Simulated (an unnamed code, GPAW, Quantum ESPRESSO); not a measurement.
# Effective band structure of Nb5W (W on 17 % of the Nb sites, one arrangement), part 5 of 7

How much of the parent's band structure survives the second element in Nb5W (W on 17 % of the Nb sites, one arrangement)? Spin–orbit coupling is left out of the bands unless a step names it.

unnamed code, Quantum ESPRESSO 7.5 and GPAW 26.7.0; DFT, PBE, plane-wave PAW, default files, scalar-relativistic (the session's first sound run).

So far. Step 2 (Effective bands): The largest force component on a free atom is 0.031 eV/Å, a little over the usual target of 0.03 eV/Å. At the Fermi level the DOS is 19.15 states/eV a cell, and on the broadened curves Nb 4d holds 72 % of the total there. Step 4 (Quantum ESPRESSO: self-consistent run): The run ends at a pressure of -3.50 GPa, with forces up to 0.032 eV/Å.

The structure was built from a prototype and need not be the compound's stable phase.

## 6. Quantum ESPRESSO: bands

Level of this step: DFT, PBE, plane waves, ultrasoft GBRV pseudopotentials, scalar-relativistic (Quantum ESPRESSO).

The bands are solved at chosen points on the fixed potential, and their plane-wave coefficients give each state's weight in the small cell's zone.

File bands.in:

```
&control
  calculation = 'bands'
  prefix = 'pes'
  outdir = './tmp'
  pseudo_dir = './pp'
  verbosity = 'high'
/
&system
  ibrav = 0
  nat = 12
  ntyp = 2
  ecutwfc = 40.0
  ecutrho = 200.0
  occupations = 'smearing'
  nbnd = 93
  smearing = 'fd'
  degauss = 0.00367
/
&electrons
  conv_thr = 7.2e-08
  mixing_beta = 0.5
  electron_maxstep = 120
  diago_full_acc = .true.
/
ATOMIC_SPECIES
W 183.8400 w_pbe_v1.2.uspp.F.UPF
Nb 92.9064 nb_pbe_v1.uspp.F.UPF
CELL_PARAMETERS angstrom
 -4.208750000 0.000000000 4.208750000
 -4.208750000 0.000000000 -4.208750000
 -2.104375000 -6.313125000 0.000000000
ATOMIC_POSITIONS crystal
W 0.333333333 0.833333333 0.666666667
Nb 0.164393318 0.664393319 0.342602100
Nb 0.002273348 0.502273348 -0.009268766
Nb 0.333333333 0.333333333 0.666666667
Nb 0.166123598 0.166123598 0.335718112
Nb 0.000543069 0.000543069 -0.002384778
Nb 0.833333333 0.833333333 0.666666667
Nb 0.666123598 0.666123598 0.335718112
Nb 0.500543068 0.500543068 -0.002384778
W 0.833333333 0.333333333 0.666666667
Nb 0.664393319 0.164393318 0.342602100
Nb 0.502273348 0.002273348 -0.009268766
K_POINTS crystal
41
 0.00000000 0.00000000 0.00000000 1
 0.00000000 0.00000000 -0.15000000 1
 0.00000000 0.00000000 -0.30000000 1
 0.00000000 0.00000000 -0.45000000 1
 0.00000000 0.00000000 0.40000000 1
 0.00000000 0.00000000 0.25000000 1
 ! [... 33 more points ...]
 -0.25000000 -0.25000000 0.37500000 1
 -0.12500000 -0.12500000 0.43750000 1
```

Started as:

```console
> OMP_NUM_THREADS=1 mpirun -n 8 pw.x -nk 8 -in bands.in > bands.out
```

The program printed:

```text
[banner, memory and clock lines left out]
Program PWSCF v.7.5 starts

          URL

     Atomic positions and unit cell read from directory:
     ./tmp/pes.save/

     Found identity + ( -0.5000  0.5000  0.0000) symmetry
     This is a supercell, fractional translations are disabled
     Message from routine setup:
     using ibrav=0 with symmetry is DISCOURAGED, use correct ibrav instead

     G-vector sticks info

     bravais-lattice index     =            0
     lattice parameter (alat)  =      11.2478  a.u.
     unit-cell volume          =    1509.3058 (a.u.)^3
     number of atoms/cell      =           12
     number of atomic types    =            2
     number of electrons       =       158.00
     number of Kohn-Sham states=           93
     kinetic-energy cutoff     =      40.0000  Ry
     charge density cutoff     =     200.0000  Ry
     Exchange-correlation= SLA  PW   PBE  PBE
                           (   1   4   3   4   0   0   0)

     celldm(1)=  11.247785  celldm(2)=   0.000000  celldm(3)=   0.000000
     celldm(4)=   0.000000  celldm(5)=   0.000000  celldm(6)=   0.000000

     crystal axes: (cart. coord. in units of alat)
               a(1) = (  -0.707107   0.000000   0.707107 )
               a(2) = (  -0.707107   0.000000  -0.707107 )
               a(3) = (  -0.353553  -1.060660   0.000000 )

     reciprocal axes: (cart. coord. in units 2 pi/alat)
               b(1) = ( -0.707107  0.235702  0.707107 )
               b(2) = ( -0.707107  0.235702 -0.707107 )
               b(3) = ( -0.000000 -0.942809  0.000000 )

     PseudoPot. # 1 for W  read from file:
     ./pp/w_pbe_v1.2.uspp.F.UPF
     Pseudo is Ultrasoft + core correction, Zval = 14.0
     Generated by new atomic code, or converted to UPF format
     Using radial grid of  923 points,  8 beta functions with:
                l(1) =   0
                l(2) =   0
                l(3) =   0
                l(4) =   1
                l(5) =   1
                l(6) =   2
                l(7) =   2
                l(8) =   3
     Q(r) pseudized with  6 coefficients,  rinner =    1.350   1.350   1.350
                                                       1.350   1.350   1.350
                                                       1.350

     PseudoPot. # 2 for Nb read from file:
     ./pp/nb_pbe_v1.uspp.F.UPF
     Pseudo is Ultrasoft + core correction, Zval = 13.0
     Generated by new atomic code, or converted to UPF format
     Using radial grid of  887 points,  6 beta functions with:
                l(1) =   0
                l(2) =   0
                l(3) =   1
                l(4) =   1
                l(5) =   2
                l(6) =   2
     Q(r) pseudized with  6 coefficients,  rinner =    1.000   1.000   1.000
                                                       1.000   1.000

     atomic species   valence    mass     pseudopotential
     W                14.00   183.84000     W ( 1.00)
     Nb               13.00    92.90640     Nb( 1.00)

      2 Sym. Ops. (no inversion) found

                                    s                        frac. trans.

      isym =  1     identity

 cryst.   s( 1) = (     1          0          0      )
                  (     0          1          0      )
                  (     0          0          1      )

 cart.    s( 1) = (  1.0000000 -0.0000000 -0.0000000 )
                  (  0.0000000  1.0000000  0.0000000 )
                  ( -0.0000000  0.0000000  1.0000000 )

      isym =  2     inv. 180 deg rotation - cart. axis [0,0,1]

 cryst.   s( 2) = (     0          1          0      )
                  (     1          0          0      )
                  (     0          0          1      )

 cart.    s( 2) = (  1.0000000 -0.0000000  0.0000000 )
                  (  0.0000000  1.0000000  0.0000000 )
                  ( -0.0000000  0.0000000 -1.0000000 )

   Cartesian axes

     site n.     atom                  positions (alat units)
         1        W      tau(   1) = (  -1.0606602  -0.7071068  -0.3535534  )
         2        Nb     tau(   2) = (  -0.7071688  -0.3633844  -0.3535534  )
         3        Nb     tau(   3) = (  -0.3534914   0.0098310  -0.3535534  )
         4        Nb     tau(   4) = (  -0.7071068  -0.7071068   0.0000000  )
         5        Nb     tau(   5) = (  -0.3536285  -0.3560828  -0.0000000  )
         6        Nb     tau(   6) = (   0.0000751   0.0025294  -0.0000000  )
         7        Nb     tau(   7) = (  -1.4142136  -0.7071068   0.0000000  )
         8        Nb     tau(   8) = (  -1.0607353  -0.3560828   0.0000000  )
         9        Nb     tau(   9) = (  -0.7070316   0.0025294  -0.0000000  )
        10        W      tau(  10) = (  -1.0606602  -0.7071068   0.3535534  )
        11        Nb     tau(  11) = (  -0.7071688  -0.3633844   0.3535534  )
        12        Nb     tau(  12) = (  -0.3534914   0.0098310   0.3535534  )

   Crystallographic axes

     site n.     atom                  positions (cryst. coord.)
         1        W      tau(   1) = (  0.3333333  0.8333333  0.6666667  )
         2        Nb     tau(   2) = (  0.1643933  0.6643933  0.3426021  )
         3        Nb     tau(   3) = (  0.0022733  0.5022733 -0.0092688  )
         4        Nb     tau(   4) = (  0.3333333  0.3333333  0.6666667  )
         5        Nb     tau(   5) = (  0.1661236  0.1661236  0.3357181  )
         6        Nb     tau(   6) = (  0.0005431  0.0005431 -0.0023848  )
         7        Nb     tau(   7) = (  0.8333333  0.8333333  0.6666667  )
         8        Nb     tau(   8) = (  0.6661236  0.6661236  0.3357181  )
         9        Nb     tau(   9) = (  0.5005431  0.5005431 -0.0023848  )
        10        W      tau(  10) = (  0.8333333  0.3333333  0.6666667  )
        11        Nb     tau(  11) = (  0.6643933  0.1643933  0.3426021  )
        12        Nb     tau(  12) = (  0.5022733  0.0022733 -0.0092688  )

     number of k points=    41  Fermi-Dirac smearing, width (Ry)=  0.0037
                       cart. coord. in units 2pi/alat
        k(    1) = (  -0.0000000   0.0000000   0.0000000), wk =   0.0487805
        k(    2) = (   0.0000000   0.1414214   0.0000000), wk =   0.0487805
        k(    3) = (   0.0000000   0.2828427   0.0000000), wk =   0.0487805
        k(    4) = (   0.0000000   0.4242641   0.0000000), wk =   0.0487805
        k(    5) = (  -0.0000000  -0.3771236   0.0000000), wk =   0.0487805
        k(    6) = (  -0.0000000  -0.2357023   0.0000000), wk =   0.0487805
        k(    7) = (  -0.0000000  -0.0942809   0.0000000), wk =   0.0487805
        k(    8) = (   0.0000000   0.0471405   0.0000000), wk =   0.0487805
        k(    9) = (   0.0000000   0.1885618   0.0000000), wk =   0.0487805
[...]

     Check: negative core charge=   -0.000002

     The potential is recalculated from file :
     ./tmp/pes.save/charge-density

     negative rho (up, down):  1.351E-01 0.000E+00
     Starting wfcs are  156 randomized atomic wfcs

     Band Structure Calculation
     Davidson diagonalization with overlap

     Computing kpt #:     1  of     6 on this pool

     Computing kpt #:     2  of     6 on this pool

     Computing kpt #:     3  of     6 on this pool

     Computing kpt #:     4  of     6 on this pool

     Computing kpt #:     5  of     6 on this pool

     Computing kpt #:     6  of     6 on this pool

     ethr =  4.56E-11,  avg # of iterations = 63.4

     End of band structure calculation

          k =-0.0000 0.0000 0.0000 (  6453 PWs)   bands (ev):

   -55.9747 -55.9745 -37.0134 -36.8872 -36.8651 -36.8566 -36.8559 -36.8455
   -36.8449 -36.8445 -36.7852 -36.7836 -20.1765 -20.1719 -20.1717 -20.1613
   -20.1594 -20.1489 -13.6092 -13.4343 -13.4091 -13.4037 -13.3919 -13.3611
   -13.2687 -13.2105 -13.1931 -13.1781 -13.1306 -13.0739 -12.9177 -12.8725
   -12.8585 -12.8569 -12.8502 -12.8277 -12.7953 -12.7372 -12.7357 -12.6400
   -12.6001 -12.5902 -12.5892 -12.5877 -12.5866 -12.5347 -12.5218 -12.5153
    11.0729  13.3175  13.5448  13.8256  13.8429  14.1839  14.3152  14.3164
    14.3973  14.5792  14.6651  14.7603  14.7836  14.8159  15.1803  15.1885
    15.4681  16.6809  16.8742  16.8795  16.9085  17.1762  17.2228  17.2917
    17.3051  17.4428  17.5921  17.6118  17.6750  17.7054  17.7445  17.7677
    17.9566  18.0489  18.1966  18.3381  18.4423  18.5797  18.6276  18.8989
    19.0129  19.0556  20.1536  20.3552  20.3703

          k = 0.0000 0.1414 0.0000 (  6456 PWs)   bands (ev):

   -55.9747 -55.9745 -37.0085 -36.8882 -36.8864 -36.8566 -36.8559 -36.8451
   -36.8445 -36.8280 -36.7852 -36.7836 -20.1765 -20.1720 -20.1719 -20.1613
   -20.1595 -20.1487 -13.6045 -13.4239 -13.4221 -13.4201 -13.3799 -13.3784
   -13.3348 -13.1812 -13.1403 -13.1347 -13.1089 -13.1027 -12.9146 -12.8995
   -12.8727 -12.8716 -12.8583 -12.8477 -12.7262 -12.7225 -12.7115 -12.6408
[...]
19.1136  19.5205  19.8109  20.0417  20.0620

          k = 0.0000 0.2828 0.0000 (  6446 PWs)   bands (ev):

[...]
19.3090  19.3594  19.5252  19.5434  19.8062

          k = 0.0000 0.4243 0.0000 (  6428 PWs)   bands (ev):

[...]
18.8321  18.8716  19.0302  19.2382  20.0377

          k =-0.0000-0.3771 0.0000 (  6444 PWs)   bands (ev):

[...]
18.9544  18.9707  19.0007  19.4323  19.8271

          k =-0.0000-0.2357 0.0000 (  6432 PWs)   bands (ev):

[...]
19.5020  19.5492  19.5772  19.8348  19.8648

          k =-0.0000-0.0943 0.0000 (  6464 PWs)   bands (ev):

[...]
18.9535  19.3376  19.8666  20.3008  20.3183

          k = 0.0000 0.0471 0.0000 (  6452 PWs)   bands (ev):

[...]
19.0292  19.1174  20.0347  20.3438  20.3711

          k = 0.0000 0.1886 0.0000 (  6450 PWs)   bands (ev):

[...]
19.4690  19.5172  19.7914  19.8176  19.9654

          k = 0.0000 0.3300 0.0000 (  6452 PWs)   bands (ev):

[...]
19.0460  19.1553  19.2269  19.6011  19.6825

          k =-0.0000-0.4714 0.0000 (  6440 PWs)   bands (ev):

[...]
18.8981  18.9474  19.0565  19.0942  20.2558

          k = 0.0884-0.4714 0.0884 (  6455 PWs)   bands (ev):

[...]
18.7542  18.8696  19.1097  19.3004  20.2677

          k = 0.1768-0.4714 0.1768 (  6465 PWs)   bands (ev):

[...]
19.0055  19.0726  19.3946  19.6184  19.8131

          k = 0.2652-0.4714 0.2652 (  6468 PWs)   bands (ev):

[...]
18.9152  19.1871  19.4257  19.4881  19.6461

          k = 0.3536-0.4714 0.3536 (  6450 PWs)   bands (ev):

[...]
18.8547  19.0646  19.2390  19.7234  19.9427

          k =-0.3536-0.3536 0.0000 (  6409 PWs)   bands (ev):

[...]
19.1252  19.1339  19.3013  19.4247  19.5049

          k =-0.4596 0.4832-0.0000 (  6429 PWs)   bands (ev):

[...]
k =-0.5657 0.3771-0.0000 (  6431 PWs)   bands (ev):

[...]
k =-0.6718 0.2711 0.0000 (  6445 PWs)   bands (ev):

[...]
k = 0.6364-0.3064 0.0000 (  6452 PWs)   bands (ev):

[...]
k = 0.5303-0.4125 0.0000 (  6439 PWs)   bands (ev):

[...]
k = 0.4243-0.5185-0.0000 (  6423 PWs)   bands (ev):

[...]
k = 0.3182 0.3182 0.0000 (  6445 PWs)   bands (ev):

[...]
k = 0.2121 0.2121-0.0000 (  6448 PWs)   bands (ev):

[...]
k = 0.1061 0.1061-0.0000 (  6447 PWs)   bands (ev):

[...]
k = 0.0884 0.0884 0.0884 (  6443 PWs)   bands (ev):

[...]
k = 0.1768 0.1768 0.1768 (  6448 PWs)   bands (ev):

[...]
k = 0.2652 0.2652 0.2652 (  6427 PWs)   bands (ev):

[...]
k = 0.3536 0.3536 0.3536 (  6452 PWs)   bands (ev):

[...]
k =-0.2652-0.2652-0.2652 (  6427 PWs)   bands (ev):

[...]
k =-0.1768-0.1768-0.1768 (  6448 PWs)   bands (ev):

[...]
k =-0.0884-0.0884-0.0884 (  6443 PWs)   bands (ev):

[...]
k = 0.0000 0.1179-0.1179 (  6443 PWs)   bands (ev):

[...]
k =-0.0000 0.2357-0.2357 (  6459 PWs)   bands (ev):

[...]
19.2146  19.2952  19.4721  19.5883  19.6156

          k = 0.0000 0.3536-0.3536 (  6441 PWs)   bands (ev):

[...]
18.8379  19.1214  19.1763  19.2828  19.5009

          k =-0.0000-0.4714-0.4714 (  6428 PWs)   bands (ev):

[...]
18.9571  18.9857  19.0638  19.2075  19.4342

          k = 0.0000-0.3536-0.5893 (  6432 PWs)   bands (ev):

[...]
19.0987  19.2844  19.3314  19.3509  19.4575

          k = 0.7071-0.4714 0.0000 (  6424 PWs)   bands (ev):

[...]
19.4160  19.4223  19.5064  19.5650  19.5738

          k = 0.5303-0.4714 0.0000 (  6436 PWs)   bands (ev):

[...]
19.0281  19.0587  19.1318  19.1586  19.4837

          k = 0.3536-0.4714 0.0000 (  6470 PWs)   bands (ev):

[...]
18.8400  19.1916  19.2202  19.3197  19.3753

          k = 0.1768-0.4714 0.0000 (  6454 PWs)   bands (ev):

[...]
-13.3375 -13.2227 -13.1537 -13.1300 -13.0897 -13.0024 -12.9010 -12.8701
   -12.8511 -12.8436 -12.8433 -12.8251 -12.8223 -12.7370 -12.6695 -12.6440
   -12.6361 -12.6288 -12.6224 -12.6200 -12.5972 -12.5835 -12.5823 -12.5550
    12.1501  12.9452  13.3917  13.6738  13.7461  13.9533  14.2440  14.4102
    14.4292  14.4379  14.4963  14.7164  14.9687  15.0277  15.3262  15.5366
    16.2305  16.3568  16.6221  16.6656  16.7179  16.9102  17.1812  17.2606
    17.3026  17.3253  17.3782  17.4669  17.6740  17.7863  17.8644  18.0292
    18.2032  18.2376  18.4378  18.4405  18.4606  18.5634  18.6991  18.7525
    18.8175  18.8522  19.1745  19.3388  20.1295

     XML data file, pseudopotentials, collected wavefunctions

```

A(k,E), total over k along the path and E. Zero: Fermi level.

Ten even steps from '_' (0.00 eV⁻¹) to '@' (4.14 eV⁻¹), each cell a mean:
```
____==--__..______::____--====______________::....______::__
____++::..__________________::..______..__..::::..__________
--**::::::________..--______::##++--**####++..::==__________
@@==__________________..__......##@@++....####==::..__::____
__::__________________....::__--..__..----....::..::________
____::________________..==::--..________..______::..==..____
____....______________::--::..__________________....--______
______::____________..--..______________________..==__..____
________::________::--::--________________________--::..____
________..::____::::....__::____________________..__::--::__
________..--====::--::________________________....______--==
______..::::::::--__________..__________..::::::________::::
______..____::::__________________________......__________::
____....____________________..__________::__________________
______________________________________..____________________
____::________________________::______..____________________
__::__________________________....__::______________________
--..____________________________::--..______________________
____________________________________________________________
____________________________________________________________
____________________________________________________________
____________________________________________________________
```
Columns: k along the path (Å⁻¹) from 0 to 6.70 (not evenly spaced); rows upwards: E (eV) from -8.7 to 1.43.

Peaks of A(k,E) at the labelled points: for each region the eleven nearest the zero at most, each over 6 % of that point's highest, and the highest may be left out; weight and spread sum the levels within three half widths or 0.3 eV, so near peaks share levels. Peaks of the spectral function:

```tsv
point	weight on	E (eV)	A (1/eV)	weight near the peak	rms spread of levels (eV)
Γ	total	-6.68	3.835	0.966	0
Γ	total	-0.02	10.4	2.868	0.026
X	total	-4.16	3.829	0.974	0.009
X	total	-3.46	3.954	0.985	0.006
U	total	-3.2	3.714	0.975	0.031
U	total	-2.38	3.898	0.972	0.006
U	total	0.22	1.079	1	0.101
U	total	0.46	3.238	0.997	0.099
K	total	-3.22	3.799	0.962	0.014
K	total	-2.58	1.022	1.002	0.106
K	total	-2.3	3.347	1.001	0.104
K	total	0.44	3.74	0.965	0.028
L	total	-4.44	1.538	0.373	0
L	total	-3.94	1.999	0.495	0
L	total	-3.44	0.538	0.121	0.037
L	total	-0.14	5.097	1.852	0.085
L	total	1.14	2.397	0.989	0.08
L	total	1.3	2.38	0.986	0.078
W	total	-2.76	3.921	0.982	0.013
W	total	-1.6	1.243	0.244	0.039
W	total	-1.24	4.86	1.727	0.059
```

Levels are drawn here with a half width of 0.08 eV, so heights of A(k,E) don't compare between steps with other widths.

(Continued in part 6 of 7.)

[Logs are printed without paths, hosts, clocks, repeated set-up lines and the standing remarks that a program may print on its own settings, such as how far it seeks lower states.]

[Hosts, paths, dates, database ids (printed as entryN), source tags and the programs' standing remarks are cut or masked in the printed files.]

[Maps of the electrostatic potential energy from the unnamed code leave out the sawtooth potential of an applied field or a dipole correction, so their vacuum need not be flat; work functions include it.]
